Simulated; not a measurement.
## 1T-SiS2 monolayer in a perpendicular field

What dipole does a perpendicular field induce in the 1T-SiS2 monolayer, and does the gap follow? A positive field points along +c.

Method: plane-wave DFT, PBE-D3(BJ), built-in PAW.

This is a report of a sequence of runs, with most program output left out.

## Step 1: The structure

The cell holds 3 atoms: 2 S and 1 Si. Its edges and angles: a = 3.300 Å, b = 3.300 Å, c = 34.589 Å, α = 90.0°, β = 90.0°, γ = 120.0°. Vacuum lies along c.

## Step 2: Relaxation

The starting cell is a guess, so the in-plane lattice and the atoms are relaxed first, with the slab cut off from its images along the normal.

Input file input.yaml:

```yaml
crystal:
  lattice:
    - [3.3, 0.0, 0.0]
    - [-1.65, 2.8578838325, 0.0]
    - [0.0, 0.0, 34.5888543835]
  atoms:
    - { symbol: S, position: [0.6666666667, 0.3333333333, 0.4741411733] }
    - { symbol: Si, position: [0.0, 0.0, 0.5] }
    - { symbol: S, position: [0.3333333333, 0.6666666667, 0.5258588267] }
  periodic: [true, true, false]
kpoints:
  mp_grid: { grid: [12, 12, 1] }
hamiltonian:
  xc: pbe
  dispersion: d3bj
scf:
  occupations: { method: fermi_dirac, width: 0.05 }
  convergence: { dr2_threshold: 1.0e-09 }
relax:
  f_tol: 0.004
  max_steps: 90
  cell: {}
output:
  write_potential: true
  write_density: true
  volumetric_format: npy
```

Launch:

```
> dft run input.yaml --threads 2 --pin off --max-ram 3072MiB --backend cpu --events-out ev --progress --plain --runs-dir out
```

Elapsed: 7.2 s, on 2 threads of AMD EPYC 9R45, shared host; peak memory 0.59 GiB; 14 s of CPU time.

Step by step:

```
step  energy less that of the first step (eV)  largest force component (eV/Å)  volume (Å³)
   1                                   0.0000                          6.3821       326.21
   2                                  -2.0519                          3.4875       330.91
   3                                  -2.8338                          0.5738       325.35
   4                                  -2.8571                          0.1314       319.39
   5                                  -2.8585                          0.0056       320.69
   6                                  -2.8585                          0.0007       320.69
  7*                                  -2.8584                          0.0007       320.69
```

Relaxation steps marked * repeat the geometry before them on a plane-wave basis chosen anew for their cell, so energy and pressure can jump there.

The run keeps the 12 symmetry operations that it works with, so distortions that break them were not tested.

```
cell as run  before  after  change
      a (Å)   3.300  3.272  -0.9 %
      b (Å)   3.300  3.272  -0.9 %
```

The atoms that moved most (Å, along periodic axes as changes of fractional coordinates times the final cell, across vacuum about the mean position):

```
atom     dx     dy      dz  length
  S3  0.000  0.000   0.431   0.431
  S1  0.000  0.000  -0.431   0.431
```

Final coordinates:

```cif
data_structure
_symmetry_space_group_name_H-M 'P 1'
_symmetry_Int_Tables_number 1
_cell_length_a 3.2719
_cell_length_b 3.2719
_cell_length_c 34.5889
_cell_angle_alpha 90.000
_cell_angle_beta 90.000
_cell_angle_gamma 120.000
_cell_volume 320.69
loop_
_atom_site_label
_atom_site_type_symbol
_atom_site_fract_x
_atom_site_fract_y
_atom_site_fract_z
_atom_site_occupancy
S1 S 0.66667 0.33333 0.46169 1
Si2 Si 0.00000 0.00000 0.50000 1
S3 S 0.33333 0.66667 0.53831 1
```

The lattice constant a goes from 3.300 to 3.272 Å.

## Step 3: Atoms held, field 0

A sawtooth potential applies the field, turning back in the middle of the vacuum. With the dipole correction the typed value is the field outside the slab. The induced dipole is small, so the SCF threshold is tight.

The cell differs from the one that the last finished run ended in (c 34.589 → 20.650 Å).

Input file input.yaml:

```yaml
crystal:
  lattice:
    - [3.2719481448, 0.0, 0.0]
    - [-1.6359740724, 2.8335902132, 0.0]
    - [0.0, 0.0, 20.6501118243]
  atoms:
    - { symbol: S, position: [0.6666666667, 0.3333333333, 0.435832991] }
    - { symbol: Si, position: [0.0, 0.0, 0.5] }
    - { symbol: S, position: [0.3333333333, 0.6666666667, 0.564167009] }
kpoints:
  mp_grid: { grid: [18, 18, 1] }
  band_path:
    path: [[0, 0, 0], [0.5, 0, 0], [0.33333333, 0.33333333, 0], [0, 0, 0]]
    npoints: 16
hamiltonian:
  xc: pbe
  dispersion: d3bj
scf:
  occupations: { method: fermi_dirac, width: 0.02585 }
  convergence: { dr2_threshold: 1.0e-10 }
efield:
  axis: 3
  dipole_correction: true
  ramp_position: 0.97
  ramp_width: 0.06
  amplitude: 0
output:
  dos: { projected: true, e_range: [-6, 5] }
  write_potential: true
  write_density: true
  volumetric_format: npy
  elf: true
```

Elapsed: 2.9 s, on 2 threads; peak memory 0.49 GiB.

Numbers from this step:

- gap on the k-mesh: 1.386 eV
- dipole along the normal: 1.61e-6 e·Å
- gap along the path: 1.376 eV
- smallest direct gap along the path: 2.011 eV
- ionisation energy, upper face: 6.389 eV
- electron affinity, upper face: 5.013 eV
- gap, the smaller of path and mesh: 1.376 eV

Running mean over a fixed 2.7 Å (it still follows the layers) of the planar mean; the ramp of the sawtooth is left out. Electron's electrostatic potential energy less the Fermi level against z:

```
z (Å)  electron's electrostatic potential energy less the Fermi level (eV)
  3.0                                                                 5.69
  3.5                                                                 5.69
  4.0                                                                 5.69
  4.5                                                                 5.69
  5.0                                                                 5.69
  5.5                                                                 5.68
  6.0                                                                 5.66
  6.5                                                                 5.53
  7.0                                                                 4.90
  7.5                                                                 3.00
  8.0                                                                0.530
  8.5                                                                -1.92
  9.0                                                                -4.86
  9.5                                                                -7.45
 10.0                                                                -8.59
 10.5                                                                -8.70
 11.0                                                                -7.95
 11.5                                                                -5.76
 12.0                                                                -2.73
 12.5                                                               -0.208
 13.0                                                                 2.28
 13.5                                                                 4.46
 14.0                                                                 5.43
 14.5                                                                 5.64
 15.0                                                                 5.68
 15.5                                                                 5.69
 16.0                                                                 5.69
 16.5                                                                 5.69
 17.0                                                                 5.69
 17.5                                                                 5.69
```

The density of states has structure finer than the step of the table below, so its rows give means over 0.25 eV, whole bins alone (the curve runs from -6 to 2.66 eV). Peaks (eV: height): -3.490: 4.68, -1.640: 8.05, -1.290: 8.93, 2.440: 4.01.

Table of density of states by energy, zero at the Fermi level of the run, which the smearing sets inside the gap; means over each step:

energy (eV), density of states (states/eV a cell) and a bar:
```
    -5.75       0.87 ######
    -5.50       0.99 #######
    -5.25       0.97 #######
    -5.00       1.01 #######
    -4.75       1.24 #########
    -4.50       1.38 ##########
    -4.25       1.38 ##########
    -4.00       1.47 ##########
    -3.75       2.15 ###############
    -3.50       2.59 ##################
    -3.25       1.33 #########
    -3.00       0.86 ######
    -2.75       0.77 #####
    -2.50       1.18 ########
    -2.25       2.06 ##############
    -2.00       2.27 ################
    -1.75       4.27 ##############################
    -1.50       2.99 #####################
    -1.25       3.72 ##########################
    -1.00       1.47 ##########
    -0.75       0.66 #####
    -0.50       0.00 
    -0.25       0.00 
     0.00       0.00 
     0.25       0.00 
     0.50       0.00 
     0.75       0.23 ##
     1.00       0.45 ###
     1.25       0.47 ###
     1.50       0.53 ####
     1.75       0.60 ####
     2.00       0.68 #####
     2.25       0.92 ######
     2.50       1.67 ############
```

Projected DOS per atom over height of the atomic layer and energy from the Fermi level. Layers: S Si S from below.

Ten even steps from '0' (0.00 states/eV) to '9' (1.88 states/eV), each cell a mean:
```
121
010
010
010
000
000
000
000
101
505
909
707
404
101
111
424
323
212
212
111
111
111
```
Columns: height of the atomic layer (Å) from 9 to 11.7; rows upwards: energy from the Fermi level (eV) from -5.96 to 2.59.

Electronic bands along the path, in eV, zero at the Fermi level of the run, which the smearing sets inside the gap:

```
  point  band 5  band 6  band 7  band 8  band 9  band 10  band 11  band 12
      Γ   -1.14   -1.14   -1.06   -1.06    3.31     3.93     4.54     4.54
halfway   -3.25   -2.89   -1.66   -0.89    2.16     4.86     5.43     5.90
      M   -3.69   -3.32   -1.82   -1.33    0.68     4.42     4.55     5.78
halfway   -5.02   -3.79   -2.03   -1.63    2.04     5.22     5.74     5.77
      K   -5.61   -5.14   -1.83   -1.83    2.43     5.79     5.79     7.15
halfway   -4.53   -2.46   -2.15   -1.30    3.02     4.91     5.66     6.13
      Γ   -1.14   -1.14   -1.06   -1.06    3.31     3.93     4.54     4.54
```

Valence density in the ca plane at fractional y = 0.000, with atoms of Si within 0.2 Å of it. It is the smooth field of the valence electrons, not physical close to the nuclei.

Values in e/Å³, 5 rows by 16 columns, each cell a mean:
```
0.00 0.00 0.00 0.00 0.00 0.00 0.03 0.18 0.29 0.31 0.14 0.02 0.00 0.00 0.00 0.00
0.00 0.00 0.00 0.00 0.00 0.01 0.08 0.35 0.34 0.37 0.31 0.05 0.00 0.00 0.00 0.00
0.00 0.00 0.00 0.00 0.00 0.01 0.12 0.46 0.29 0.35 0.41 0.07 0.00 0.00 0.00 0.00
0.00 0.00 0.00 0.00 0.00 0.00 0.07 0.29 0.36 0.37 0.24 0.04 0.00 0.00 0.00 0.00
0.00 0.00 0.00 0.00 0.00 0.00 0.03 0.16 0.24 0.27 0.12 0.02 0.00 0.00 0.00 0.00
```
Columns run along c (16.0 Å, from fractional 0.08 to 0.86 of the cell), rows up along a (3.3 Å). Atoms in or near the plane, at fractional coordinates: Si at (0.50, 0.00).

ELF in the ca plane at fractional y = 0.000, with atoms of Si within 0.2 Å of it. It is the smooth field of the valence electrons, not physical close to the nuclei.

Ten even steps from '0' (0.00) to '9' (0.78), each cell a mean:
```
00000000000000000001245323542000000000000000
00000000000000000124578657875421000000000000
00000000000000002578898646898875200000000000
00000000000000014799997424799997410000000000
00000000000000014789998535899986310000000000
00000000000000001356788757887653100000000000
00000000000000000012367535753210000000000000
00000000000000000000144242431000000000000000
```
Columns run along c (16.0 Å, from fractional 0.08 to 0.86 of the cell), rows up along a (3.3 Å). Atoms in or near the plane, at fractional coordinates: Si at (0.50, 0.00).

Electrostatic potential energy in the ca plane at fractional y = 0.000, with atoms of Si within 0.2 Å of it. With pseudopotentials it is smooth inside the atoms' cores, unlike the true potential.

Ten even steps from '0' (-32 eV) to '9' (4 eV), each cell a mean:
```
99999999999999999999872000278999999999999999
99999999999999999999886212688999999999999999
99999999999999999998777777777899999999999999
99999999999999999997667888766799999999999999
99999999999999999998777888777899999999999999
99999999999999999998887545788899999999999999
99999999999999999999874000478999999999999999
99999999999999999999871000178999999999999999
```
Columns run along c (16.0 Å, from fractional 0.08 to 0.86 of the cell; values clipped at the 3rd and 97th percentile), rows up along a (3.3 Å). Atoms in or near the plane, at fractional coordinates: Si at (0.50, 0.00).

The gap is 1.38 eV, with the valence edge 6.39 eV and the conduction edge 5.01 eV under the upper vacuum level.

## Step 4: Atoms held, field 0.1 V/Å

input.yaml: that of step 3 with these lines changed.

```diff
@@ -25,5 +25,4 @@
   ramp_width: 0.06
-  amplitude: 0
+  amplitude: 0.1
 output:
-  dos: { projected: true, e_range: [-6, 5] }
   write_potential: true
@@ -31,2 +30 @@
   volumetric_format: npy
-  elf: true
```

The job ended after 2.9 s (2 threads; peak memory 0.46 GiB).

The dipole is 0.0235 e·Å, and the gap 1.376 eV.

## Step 5: Single point, field -0.1 V/Å

input.yaml: that of step 4 with these lines changed.

```diff
@@ -25,3 +25,3 @@
   ramp_width: 0.06
-  amplitude: 0.1
+  amplitude: -0.1
 output:
```

Run time: 2.9 s. Hardware: 2 threads; peak memory 0.46 GiB.

The dipole is -0.0235 e·Å, and the gap 1.376 eV.

## Step 6: Response, atoms held

This step: plane-wave DFT, PBE-D3(BJ), built-in PAW; response to a field along the normal, atoms held.

The dipoles give the slope, and the difference of two potentials shows where the field is screened.

This step gave:

```
equivalent conductor thickness p/(ε₀AE) : 4.589 Å
distance between the outer atoms        : 2.650 Å
```

Table of dipole of the cell by applied field:

```
applied field (V/Å)  dipole of the cell (e·Å)
            -0.1000                   -0.0235
             0.0000                    1.6e-6
             0.1000                    0.0235
```

Local field over the applied field, running mean. From the potentials at -0.1 and 0.1 V/Å; running mean over 2.5 Å. Table of local field over applied field by z:

```
z (Å)  local field over applied field
 4.02                           1.000
 4.45                           0.999
 4.88                           0.998
 5.31                           0.994
 5.74                           0.985
 6.17                           0.962
 6.60                           0.911
 7.03                           0.816
 7.46                           0.683
 7.89                           0.532
 8.32                           0.374
 8.75                           0.238
 9.18                           0.152
 9.61                           0.104
10.04                          0.0751
10.61                          0.0751
11.04                           0.104
11.47                           0.152
11.90                           0.238
12.33                           0.374
12.76                           0.532
13.19                           0.683
13.62                           0.816
14.05                           0.911
14.48                           0.962
14.91                           0.985
15.34                           0.994
15.77                           0.998
16.20                           0.999
16.63                           1.000
```

Electrons, planar mean, per unit field. The induced electron density by z:

```
z (Å)  induced electron density (e/Å³ per V/Å)
 4.02                                   9.1e-7
 4.30                                   1.9e-6
 4.73                                   5.6e-6
 5.02                                   1.2e-5
 5.45                                   3.3e-5
 5.74                                   6.6e-5
 6.02                                   1.3e-4
 6.45                                   3.3e-4
 6.74                                   5.9e-4
 7.03                                  0.00104
 7.46                                  0.00219
 7.74                                  0.00314
 8.17                                  0.00352
 8.46                                  0.00235
 8.75                                  0.00119
 9.18                                  0.00119
 9.46                                   9.9e-5
 9.75                                 -0.00150
10.18                                  -9.9e-4
10.47                                   9.8e-4
10.90                                  0.00150
11.19                                  -1.0e-4
11.47                                 -0.00119
11.90                                 -0.00119
12.19                                 -0.00235
12.48                                 -0.00351
12.91                                 -0.00314
13.19                                 -0.00219
13.62                                 -0.00104
13.91                                  -5.9e-4
14.20                                  -3.3e-4
14.63                                  -1.3e-4
14.91                                  -6.5e-5
15.20                                  -3.3e-5
15.63                                  -1.2e-5
15.92                                  -5.6e-6
16.35                                  -1.9e-6
16.63                                  -9.1e-7
```

The smaller of the gaps on the path and on the k-mesh, counted as 0 under 0.03 eV. The gap stays at 1.38 eV for applied field from -0.1 to 0.1 V/Å.

By hand: between -0.1 and 0.1 V/Å the dipole changes by 0.04703 e·Å, a slope of 0.2351 e·Å²/V. A perfect conductor of thickness t has p = ε₀AEt, so t = 180.95 × 0.2351 / 9.271 = 4.59 Å (e/ε₀ = 180.95 V·Å, A in Å²).

The induced dipole is that of a conductor 4.59 Å thick.

## Step 7: Results

```yaml
gap_without_field: 1.38 eV
ionisation_energy_upper_face: 6.39 eV
electron_affinity_upper_face: 5.01 eV
equivalent_conductor_thickness_atoms_held: 4.59 Å
```

In words: The induced dipole equals that of a perfect conductor 4.59 Å thick, while the outer atoms lie 2.65 Å apart; an out-of-plane ε follows only once a thickness t is chosen, by 1 − 1/ε = 4.59 Å / t. The gap stays within 0.01 eV of 1.38 eV over the fields run, up to 0.1 V/Å in size. Semilocal functionals give gaps that are too small, and excitons are not included.

[Logs are printed without paths, hosts, clocks, repeated set-up lines and the standing remarks that a program may print on its own settings, such as how far it seeks lower states.]

[Hosts, paths, dates, database ids (printed as entryN), source tags and the programs' standing remarks are cut or masked in the printed files.]

[Maps of the electrostatic potential energy from the program leave out the sawtooth potential of an applied field or a dipole correction, so their vacuum need not be flat; planar profiles and work functions include it.]
